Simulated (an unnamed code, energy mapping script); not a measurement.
# EuMg2Bi2: energy mapping under LDA+U (1.5 eV)

Wanted: the magnetic order of EuMg2Bi2, its couplings and an estimate of its ordering temperature, by LDA+U (1.5 eV).

Method: LDA with U = 1.5 eV on Eu f, ortho-atomic projectors; plane waves, U on orthogonalised atomic orbitals unless named otherwise, collinear spin, no spin–orbit coupling, in the unnamed code.

### Step 1. Set-up

It takes space group P-3m1 (No. 164, trigonal). The conventional cell has a = 4.772 Å, b = 4.772 Å, c = 7.837 Å, α = 90.00°, β = 90.00°, γ = 120.00°. Nearest to Eu lie 6 Bi at 3.38 Å. Nearest to Mg lie 4 Bi at 2.92 to 2.96 Å. Nearest to Bi lie 4 Mg at 2.92 to 2.96 Å and 3 Eu at 3.38 Å. Farther neighbours are not listed.

A Hubbard U penalises fractional filling of the shell. It raises the cost of virtual hops to the neighbours, so couplings that rest on such hops usually weaken.

### Step 2. Which atoms carry moments

One run in the crystal's own cell, under LDA with U = 4.8 eV on Eu f, ortho-atomic projectors, shows which elements keep a moment. Transition or f elements with 0.3 μB or more enter the spin model; moments induced on other atoms do not.

input.yaml reads:

```yaml
crystal:
  lattice:
    - [4.7716, 0.0, 0.0]
    - [-2.3858, 4.132326817, 0.0]
    - [0.0, 0.0, 7.8365]
  atoms:
    - { symbol: Eu, position: [0.0, 0.0, 0.0], spin: 7.0 }
    - { symbol: Mg, position: [0.666666667, 0.333333333, 0.6276] }
    - { symbol: Mg, position: [0.333333333, 0.666666667, 0.3724] }
    - { symbol: Bi, position: [0.666666667, 0.333333333, 0.24992] }
    - { symbol: Bi, position: [0.333333333, 0.666666667, 0.75008] }
magnetization:
  spin_polarized: true
kpoints:
  mp_grid: { grid: [7, 7, 4] }
hamiltonian:
  xc: lda
  hubbard:
    sites: [{ species: Eu, l: f, u_eff: 4.8 }]
    projectors: ortho-atomic
scf:
  occupations: { method: fermi_dirac, width: 0.1 }
output:
  eigenvalues: true
```

Launch:

```sh
dft run input.yaml --threads 4 --pin off --max-ram 8192MiB --backend cpu --events-out ev --progress --plain --runs-dir out
```

Numbers of over 12 decimals in the logs are rounded to 6 here.

What it wrote:

```text
Engine: dft, aarch64-unknown-linux-gnu
Pseudopotentials: kind: paw
Pseudopotential: Eu, paw, valence charge 17, recommended cutoff 420 eV (normal), Eu.paw
Pseudopotential: Mg, paw, valence charge 10, recommended cutoff 420 eV (normal), Mg.paw
Pseudopotential: Bi, paw, valence charge 15, recommended cutoff 420 eV (normal), Bi.paw
Functional definition: SPW92
  exchange = slater_x
  correlation = pw_c
Crystal: 5 atoms, lattice volume = 154.519 Å³
Basis set: ecut = 420 eV, 3009 PW (Γ)
Bands: 47, of which v1, the nominal top of the filled ones, is band 34 counted from 1 (33 counted from 0)
Symmetry: 12 space group operations
Space group: P-3m1 (ITA 164), of the structure as read, at distance tolerance 5.4e-5 Å
Magnetic group: BNS 164.85 (UNI 1315), of the structure as read, at distance tolerance 5.4e-5 Å
k-points: 28 of 196
Non-local potential: Eu, projectors of the file, l = 0: 3, l = 1: 2, l = 2: 2, l = 3: 3
Non-local potential: Mg, projectors of the file, l = 0: 3, l = 1: 2, l = 2: 1
Non-local potential: Bi, projectors of the file, l = 0: 2, l = 1: 2, l = 2: 2, l = 3: 2
PAW form: soft (Blöchl's): semilocal exchange-correlation on the pseudo side does not see the compensation charge
PAW frozen core: Eu, regenerated for the run's functional, and the local potential with it (the file was generated under x = pbe(κ = 0.804, μ = 0.219515), c = pbe(β = 0.066725))
PAW frozen core: Mg, regenerated for the run's functional, and the local potential with it (the file was generated under x = pbe(κ = 0.804, μ = 0.219515), c = pbe(β = 0.066725))
PAW frozen core: Bi, regenerated for the run's functional, and the local potential with it (the file was generated under x = pbe(κ = 0.804, μ = 0.219515), c = pbe(β = 0.066725))
PAW one-centre angular grid: Eu, 590 points (default); XC on 64 Gauss nodes
PAW one-centre angular grid: Mg, 110 points (default); XC on 64 Gauss nodes
PAW one-centre angular grid: Bi, 590 points (default); XC on 64 Gauss nodes
Initial density: superposition of atomic densities (chi_scale 0.1, normalization cell, long waves kept (reshape's long-wave potential 0.09 eV rms))
Initial wavefunctions: pseudopotential atomic-orbital guess
Functional: x = slater, c = lda
SCF iter   1: F=—  HF=-36542.376742 eV  |F-HF|=—  |Δ(HF+E_count)|=         —  Δρ=4.23e-2 (↑4.23e-2 ↓2.37e-2)  dr2=3.99e0  dr2_m=6.75e-1  M=6.985 μB ∫|m|=7.155 μB  β_m=0.30  ethr=3.10e-3  ⟨swp⟩=6.8  Hψ=10364  notcnv=0  defer=17
preconditioner: auto → Kerker (q_TF=auto, 2.374 Å⁻¹)  [metal: Δε(μ)=0.052 eV  Ē_g=8.092 eV  σ=0.100 eV  W_gap=0.13  n_scr=34 (ndim 8)  ℏωp=14.3 eV  f_vac=0.008  D(μ)=0.44/eV (n_scr^D=0)]
[...]
SCF iter   3: F=—  HF=-36543.454160 eV  |F-HF|=—  |Δ(HF+E_count)|=   9.32e-6  Δρ=4.07e-5 (↑4.07e-5 ↓3.98e-5)  dr2=7.36e-5  dr2_m=3.18e-8  M=7.000 μB ∫|m|=7.190 μB  β_m=0.65  ethr=1.62e-7  ⟨swp⟩=1.0  Hψ=2632  notcnv=0
SCF iter   4: F=—  HF=-36543.454145 eV  |F-HF|=—  |Δ(HF+E_count)|=   1.46e-5  Δρ=2.32e-5 (↑2.32e-5 ↓1.16e-5)  dr2=8.97e-6  dr2_m=1.34e-7  M=7.000 μB ∫|m|=7.190 μB  β_m=0.61  ethr=1.10e-7  ⟨swp⟩=2.0  Hψ=2979  notcnv=0
SCF iter   5: F=—  HF=-36543.454144 eV  |F-HF|=—  |Δ(HF+E_count)|=   1.66e-6  Δρ=1.09e-5 (↑1.09e-5 ↓6.74e-6)  dr2=1.46e-6  dr2_m=2.69e-8  M=7.000 μB ∫|m|=7.190 μB  β_m=0.61  ethr=1.34e-8  ⟨swp⟩=1.8  Hψ=2979  notcnv=0
SCF iter   6: F=—  HF=-36543.454143 eV  |F-HF|=—  |Δ(HF+E_count)|=   2.85e-7  Δρ=4.38e-6 (↑4.32e-6 ↓4.38e-6)  dr2=3.62e-7  dr2_m=1.06e-10  M=7.000 μB ∫|m|=7.190 μB  β_m=0.81  ethr=2.19e-9  ⟨swp⟩=2.0  Hψ=3069  notcnv=0
SCF iter   7: F=-36543.454143 eV  HF=-36543.454143 eV  |F-HF|=2.88e-9  |Δ(HF+E_count)|=   3.88e-8  Δρ=1.40e-6 (↑1.40e-6 ↓1.36e-6)  dr2=2.67e-8  dr2_m=1.65e-11  M=7.000 μB ∫|m|=7.190 μB  ethr=1.49e-10  ⟨swp⟩=4.6  Hψ=8610  notcnv=0
SCF 1 converged in 7 iterations: F = -36543.454143 eV  dr2 = 2.67e-8
[...]
SCF converged after 14 iterations (7 of them in the search for the orbital order of the open f shells)
Magnetization: 6.9998 μB (36.9999 up, 30.0001 down)
Absolute magnetization: 7.1911 μB (∫|ρ↑−ρ↓|, with the PAW one-centre terms)
Spin contamination: 0.0153 ħ² per cell (⟨S²⟩ above its minimum at these occupations)
Per-site moments (μB) at R_I (Å): [(6.952666, 1.394293), (-0.00868046, 1.203386), (-0.00868046, 1.203386), (-0.018313, 1.203386), (-0.018313, 1.203386)]
Free energy (F): -36543.454143 eV
Harris-Foulkes:  -36543.454143 eV  (|F-HF|=2.88e-9)
Internal energy: -36543.450142 eV  (E = F + TS)
E sigma→0 (E₀):  -36543.452143 eV
Entropy (-TS):   -0.004001 eV (-0.800 meV/atom)
Fermi energy:    8.366572 eV
--- Per-component energies (eV) ---
  E_band       = -979.800179
  E_kinetic    = 1111.426225
  E_local      = -8683.576820  (includes V_loc(G=0)·N_el)
  E_nonlocal   = 1804.513658
  E_hartree    = 3119.801834
  E_xc         = -531.579135
  E_vxc        = -563.623182  (∫ρ·V_xc dr)
  E_hubbard    = 0.100054  (on-site DFT+U / exact-exchange correction)
  E_vhub       = -16.535924  (the Hubbard potential's part of the band-sum identity)
  E_paw        = -27444.147295  (= ΣΔE_a)
  E_vpaw       = -871.609766  (= ΣTr[D̂ρ^β])
  E_aug_tail   = -0.001053  (compensation charges beyond the density's cutoff)
  E_ewald      = -5921.413687
  E_core_change = 1.426077  (= ΣΔE_core)
  E_smearing   = -0.004001  (= −TS)
  E_closure    = 0.000000  (closes the sum)
  Σ components = -36543.454143   (vs F -36543.454143, Δ=0.00e0)
--- Band table (eV; the first three rows and the last of 56) ---
  k-point 0 ↑: bands = [... 30 lower, 6.6096, 6.6481, 6.7884, 6.7884, 8.2177, 8.2177, 8.2547, 8.4727, ... 9 higher]
  k-point 1 ↑: bands = [... 30 lower, 6.6102, 6.6481, 6.9084, 6.9084, 7.0137, 7.9792, 7.9792, 8.9836, ... 9 higher]
  k-point 2 ↑: bands = [... 30 lower, 6.6110, 6.6481, 6.7082, 7.0710, 7.0710, 7.7148, 7.7148, 8.9377, ... 9 higher]
  k-point 27 ↓: bands = [... 30 lower, 9.8688, 9.9240, 11.3248, 11.5477, 11.8942, 12.3065, 12.4374, 12.8606, ... 9 higher]
Occupation matrices written to <dir>
```

Wall time 40 s (4 threads of Arm Neoverse N1, shared host); peak memory 0.66 GiB; 2.1 min of CPU time.

Reading the cycles: dr2 is the Hartree energy of the density residual (eV), the measure of convergence; HF is the Harris–Foulkes estimate of the energy, which meets the free energy F at convergence.

Spin moment in the sphere by atom:

```csv
atom,spin moment in the sphere (μB)
Eu1,6.95
Mg2,-0.01
Mg3,-0.01
Bi4,-0.02
Bi5,-0.02
```

The run ends ferromagnetic; Eu carries the moments.

### Step 3. One set of occupation matrices for all orders

A corrected shell can settle in several orbital fillings. One parallel run, with an occupation width a fifth wider than the orders use, therefore is to supply the occupation matrices. All orders start from them.

Edit input.yaml of step 2 so:

```diff
@@ -18,6 +18,6 @@
   hubbard:
-    sites: [{ species: Eu, l: f, u_eff: 4.8 }]
+    sites: [{ species: Eu, l: f, u_eff: 1.5 }]
     projectors: ortho-atomic
 scf:
-  occupations: { method: fermi_dirac, width: 0.1 }
+  occupations: { method: fermi_dirac, width: 0.12 }
 output:
```

What it wrote:

```text
[...]
Crystal: 5 atoms, lattice volume = 154.519 Å³
Basis set: ecut = 420 eV, 3009 PW (Γ)
Bands: 45, of which v1, the nominal top of the filled ones, is band 34 counted from 1 (33 counted from 0)
Symmetry: 12 space group operations
[...]
k-points: 28 of 196
[...]
Starting moments: Σ|m| = 7 μB on 1 of 5 sites
[...]
SCF iter   1: F=—  HF=-36542.811450 eV  |F-HF|=—  |Δ(HF+E_count)|=         —  Δρ=1.69e-1 (↑1.69e-1 ↓1.23e-1)  dr2=5.94e0  dr2_m=2.98e1  M=7.010 μB ∫|m|=7.513 μB  β_m=1.00  ethr=3.10e-3  ⟨swp⟩=6.9  Hψ=9418  notcnv=0
[...]
SCF iter  11: F=—  HF=-36543.541147 eV  |F-HF|=—  |Δ(HF+E_count)|=   1.19e-2  Δρ=3.11e-4 (↑2.11e-4 ↓3.11e-4)  dr2=8.35e-5  dr2_m=8.07e-5  M=6.986 μB ∫|m|=7.160 μB  β_m=0.30  ethr=2.18e-7  ⟨swp⟩=2.1  Hψ=3864  notcnv=0  defer=114
[...]
spin-set hold released at iteration 11 (settled: charge residual and site-moment steps within their bounds): the magnetisation degrees of freedom join the quasi-Newton model from the next iteration; the mixer history was flushed
SCF iter  12: F=—  HF=-36543.547129 eV  |F-HF|=—  |Δ(HF+E_count)|=   5.98e-3  Δρ=2.77e-4 (↑2.51e-4 ↓2.77e-4)  dr2=5.31e-6  dr2_m=9.76e-5  M=6.986 μB ∫|m|=7.159 μB  β_m=0.61  ethr=1.25e-7  ⟨swp⟩=2.0  Hψ=3987  notcnv=0  defer=123
[...]
SCF iter  17: F=-36543.553243 eV  HF=-36543.553243 eV  |F-HF|=1.65e-9  |Δ(HF+E_count)|=   2.27e-9  Δρ=7.75e-7 (↑7.75e-7 ↓4.68e-7)  dr2=3.04e-9  dr2_m=1.15e-10  M=6.986 μB ∫|m|=7.158 μB  ethr=1.93e-11  ⟨swp⟩=1.6  Hψ=7080  notcnv=0
SCF 1 converged in 17 iterations: F = -36543.553243 eV  dr2 = 3.04e-9
[...]
SCF converged after 17 iterations
an eigenvalue changed by more than its tolerance at an iteration that met the thresholds in force, so the SCF went on 1 time: the last check found none over its tolerance
Magnetization: 6.9861 μB (36.9931 up, 30.0069 down)
Absolute magnetization: 7.1591 μB (∫|ρ↑−ρ↓|, with the PAW one-centre terms)
[...]
Per-site moments (μB) at R_I (Å): [(6.905896, 1.394293), (-0.00646021, 1.203386), (-0.00646021, 1.203386), (-0.018463, 1.203386), (-0.018463, 1.203386)]
Free energy (F): -36543.553243 eV
[...]
Internal energy: -36543.518121 eV  (E = F + TS)
E sigma→0 (E₀):  -36543.535682 eV
Entropy (-TS):   -0.035122 eV (-7.024 meV/atom)
Fermi energy:    8.553898 eV
[...]
--- Band table (eV; the first three rows and the last of 56) ---
  k-point 0 ↑: bands = [... 30 lower, 7.7874, 7.8322, 7.8322, 7.8724, 8.4536, 8.4536, 8.4570, 8.4633, ... 7 higher]
  k-point 1 ↑: bands = [... 30 lower, 7.7800, 7.8334, 7.8334, 7.8725, 7.9089, 8.2857, 8.2857, 8.9962, ... 7 higher]
  k-point 2 ↑: bands = [... 30 lower, 7.7830, 7.8344, 7.8344, 7.8725, 7.8853, 8.1510, 8.1510, 8.9263, ... 7 higher]
  k-point 27 ↓: bands = [... 30 lower, 9.8454, 9.9049, 11.3040, 11.4752, 11.8300, 12.2478, 12.3843, 12.7985, ... 7 higher]
Occupation matrices written to <dir>
```

Elapsed: 29 s, on 4 threads; peak memory 0.71 GiB; 98 s of CPU time.

This step gave:

| Property | Result |
| --- | --- |
| final state | ferromagnetic |
| electrons in the corrected shells | 6.929 e |
| largest moment | 6.906 μB |

### Step 4. Order 1: parallel, cell A of 10 atoms

Each cell gets its own parallel run on the same mesh, so that most of the mesh error cancels in the differences.

input.yaml reads:

```yaml
crystal:
  lattice:
    - [-4.7716, 0.0, 0.0]
    - [0.0, 8.264653634, 0.0]
    - [2.3858, -4.132326817, -7.8365]
  atoms:
    - { symbol: Eu, position: [0.0, 0.0, 0.0], spin: 7.0 }
    - { symbol: Eu, position: [0.5, 0.5, 0.0], spin: 7.0 }
    - { symbol: Mg, position: [0.186199999, 0.852866666, 0.3724] }
    - { symbol: Mg, position: [0.6862, 0.352866667, 0.3724] }
    - { symbol: Mg, position: [0.8138, 0.147133334, 0.6276] }
    - { symbol: Mg, position: [0.3138, 0.647133333, 0.6276] }
    - { symbol: Bi, position: [0.37504, 0.041706666, 0.75008] }
    - { symbol: Bi, position: [0.87504, 0.541706667, 0.75008] }
    - { symbol: Bi, position: [0.62496, 0.958293334, 0.24992] }
    - { symbol: Bi, position: [0.12496, 0.458293333, 0.24992] }
magnetization:
  spin_polarized: true
kpoints:
  mp_grid: { grid: [6, 4, 6] }
hamiltonian:
  xc: lda
  hubbard:
    sites:
      - { species: Eu, l: f, u_eff: 1.5 }
      - { site: 0, l: f, u_eff: 1.5, starting_ns: [{ spin: up, occupation_matrix: eu1_major }, { spin: down, occupation_matrix: eu1_minor }] }
      - { site: 1, l: f, u_eff: 1.5, starting_ns: [{ spin: up, occupation_matrix: eu1_major }, { spin: down, occupation_matrix: eu1_minor }] }
    projectors: ortho-atomic
    occupation_matrices:
      eu1_major:
        matrix:
          - [0.99, 0.0, 0.0, 0.0, 0.0, 0.0, -0.002]
          - [0.0, 0.989, 0.0, 0.0, 0.003, 0.0, 0.0]
          - [0.0, 0.0, 0.989, 0.003, 0.0, 0.0, 0.0]
          - [0.0, 0.0, 0.003, 0.986, 0.0, 0.0, 0.0]
          - [0.0, 0.003, 0.0, 0.0, 0.986, 0.0, 0.0]
          - [0.0, 0.0, 0.0, 0.0, 0.0, 0.991, 0.0]
          - [-0.002, 0.0, 0.0, 0.0, 0.0, 0.0, 0.987]
      eu1_minor:
        matrix:
          - [0.002, 0.0, 0.0, 0.0, 0.0, 0.0, 0.001]
          - [0.0, 0.001, 0.0, 0.0, 0.0, 0.0, 0.0]
          - [0.0, 0.0, 0.001, 0.0, 0.0, 0.0, 0.0]
          - [0.0, 0.0, 0.0, 0.003, 0.0, 0.0, 0.0]
          - [0.0, 0.0, 0.0, 0.0, 0.003, 0.0, 0.0]
          - [0.0, 0.0, 0.0, 0.0, 0.0, 0.001, 0.0]
          - [0.001, 0.0, 0.0, 0.0, 0.0, 0.0, 0.002]
scf:
  occupations: { method: fermi_dirac, width: 0.1 }
output:
  eigenvalues: true
  write_density: true
  write_potential: true
  elf: true
  volumetric_format: npy
```

What it wrote:

```text
[...]
Crystal: 10 atoms, lattice volume = 309.037 Å³
Basis set: ecut = 420 eV, 6025 PW (Γ)
Bands: 89, of which v1, the nominal top of the filled ones, is band 67 counted from 1 (66 counted from 0)
Symmetry: 8 space group operations
[...]
k-points: 47 of 144
[...]
Starting moments: Σ|m| = 14 μB on 2 of 10 sites
[...]
SCF iter   1: F=—  HF=-73085.645057 eV  |F-HF|=—  |Δ(HF+E_count)|=         —  Δρ=1.69e-1 (↑1.69e-1 ↓1.23e-1)  dr2=1.19e1  dr2_m=5.96e1  M=14.011 μB ∫|m|=15.026 μB  β_m=1.00  ethr=3.10e-3  ⟨swp⟩=6.5  Hψ=30429  notcnv=0
[...]
SCF iter   5: F=—  HF=-73084.931857 eV  |F-HF|=—  |Δ(HF+E_count)|=    3.75e0  Δρ=3.31e-3 (↑1.39e-3 ↓3.31e-3)  dr2=2.70e-2  dr2_m=1.28e-2  M=13.990 μB ∫|m|=14.366 μB  β_m=0.30  ethr=5.33e-5  ⟨swp⟩=2.6  Hψ=15110  notcnv=0  defer=685
[...]
spin-set hold released at iteration 5 (site moments contracting): the magnetisation degrees of freedom join the quasi-Newton model from the next iteration; the mixer history was flushed
SCF iter   6: F=—  HF=-73086.095344 eV  |F-HF|=—  |Δ(HF+E_count)|=    1.16e0  Δρ=3.09e-3 (↑2.34e-3 ↓3.09e-3)  dr2=1.09e-2  dr2_m=1.95e-2  M=13.986 μB ∫|m|=14.343 μB  β_m=0.61  ethr=2.02e-5  ⟨swp⟩=2.3  Hψ=13338  notcnv=0  defer=683
[...]
SCF iter  13: F=-73087.098670 eV  HF=-73087.098670 eV  |F-HF|=1.22e-8  |Δ(HF+E_count)|=   1.60e-9  Δρ=2.86e-6 (↑2.86e-6 ↓9.71e-7)  dr2=2.35e-8  dr2_m=6.22e-9  M=13.985 μB ∫|m|=14.329 μB  ethr=7.46e-11  ⟨swp⟩=12.6  Hψ=36519  notcnv=0
SCF 1 converged in 13 iterations: F = -73087.098670 eV  dr2 = 2.35e-8
[...]
SCF converged after 13 iterations
Magnetization: 13.9851 μB (73.9925 up, 60.0075 down)
Absolute magnetization: 14.3309 μB (∫|ρ↑−ρ↓|, with the PAW one-centre terms)
[...]
Per-site moments (μB) at R_I (Å): [(6.912249, 1.394293), (6.912249, 1.394293), (-0.00653121, 1.203386), (-0.00653121, 1.203386), (-0.00653121, 1.203386), (-0.00653121, 1.203386), (-0.018334, 1.203386), (-0.018334, 1.203386), (-0.018334, 1.203386), (-0.018334, 1.203386)]
Free energy (F): -73087.098670 eV
[...]
Internal energy: -73087.062105 eV  (E = F + TS)
E sigma→0 (E₀):  -73087.080388 eV
Entropy (-TS):   -0.036565 eV (-3.657 meV/atom)
Fermi energy:    8.550691 eV
[...]
--- Specified on-site occupations, and those of the state reported ---
  electrons in the specified blocks: 13.8620 specified, 13.8749 found
  site 0 (l=f) ↑: largest change of an orbital's occupation 0.0018; electrons 6.9180 specified, 6.9258 found; spectral distance 0.0030
[...]
site 1 (l=f) ↓: largest change of an orbital's occupation 0.0009; electrons 0.0130 specified, 0.0117 found; spectral distance 0.0011
[...]
--- Band table (eV; the first three rows and the last of 94) ---
  k-point 0 ↑: bands = [... 63 lower, 7.8772, 7.8774, 7.8859, 7.8883, 7.8981, 7.9182, 7.9989, 8.0706, ... 18 higher]
  k-point 1 ↑: bands = [... 63 lower, 7.8778, 7.8780, 7.8859, 7.8883, 7.8952, 7.9183, 7.9541, 7.9957, ... 18 higher]
  k-point 2 ↑: bands = [... 63 lower, 7.8789, 7.8791, 7.8852, 7.8873, 7.8883, 7.9183, 7.9221, 7.9351, ... 18 higher]
  k-point 46 ↓: bands = [... 63 lower, 9.9986, 10.1590, 10.8360, 10.8830, 11.2766, 11.6152, 11.9303, 12.2853, ... 18 higher]
Occupation matrices written to <dir>
```

It took 2.1 min on 4 threads; peak memory 2.3 GiB.

Spin moment in the sphere by atom:

```
atom  spin moment in the sphere (μB)
 Eu1                            6.91
 Eu2                            6.91
 Mg3                           -0.01
 Mg4                           -0.01
 Mg5                           -0.01
 Mg6                           -0.01
 Bi7                           -0.02
 Bi8                           -0.02
 Bi9                           -0.02
Bi10                           -0.02
```

The run ends ferromagnetic.

Spin density in the ab plane at fractional z = 0.000, with atoms of Eu within 0.2 Å of it.

Ten even steps from '_' (0 e/Å³) to '@' (15 e/Å³), each cell a mean:
```
**::______________________==
..__________________________
____________________________
____________________________
____________________________
____________________________
____________________________
____________________________
____________________________
____________________________
____________::--..__________
__________..**@@==__________
____________==**::__________
______________..____________
____________________________
____________________________
____________________________
____________________________
____________________________
____________________________
____________________________
____________________________
--..______________________::
@@==____________________..**
```
Columns run along a (4.8 Å), rows up along b (8.3 Å). Atoms in or near the plane, at fractional coordinates: Eu at (0.00, 0.00), Eu at (0.50, 0.50).

ELF in the ab plane at fractional z = 0.000, with atoms of Eu within 0.2 Å of it. It is the smooth field of the valence electrons, not physical close to the nuclei.

Ten even steps from '0' (0.05) to '9' (0.76), each cell a mean:
```
38940001001796
99720012100489
76300123200147
11000233310001
00001233210000
11101122111011
32110000000122
33100000000123
32100245410013
21003799961002
10016987994001
00018930795000
10017963894000
21004899972001
32001477630012
33100011100023
32100000000123
21110111110112
00001223211000
00001233310000
54100133210024
99610022100379
79940011001698
07950000001893
```
Columns run along a (4.8 Å), rows up along b (8.3 Å). Atoms in or near the plane, at fractional coordinates: Eu at (0.00, 0.00), Eu at (0.50, 0.50).

(Part 1 of 3 ends here.)

[Logs and program files are shortened in this print: banners, set-up blocks, solver, clock and traceback lines can be left out without a mark of their own.]

[Logs are printed without paths, hosts, clocks, repeated set-up lines and the standing remarks that a program may print on its own settings, such as how far it seeks lower states.]

[Hosts, paths, dates, database ids (printed as entryN), source tags and the programs' standing remarks are cut or masked in the printed files.]

[Where a cell is said to come from a database of computed structures, the database is the Materials Project.]
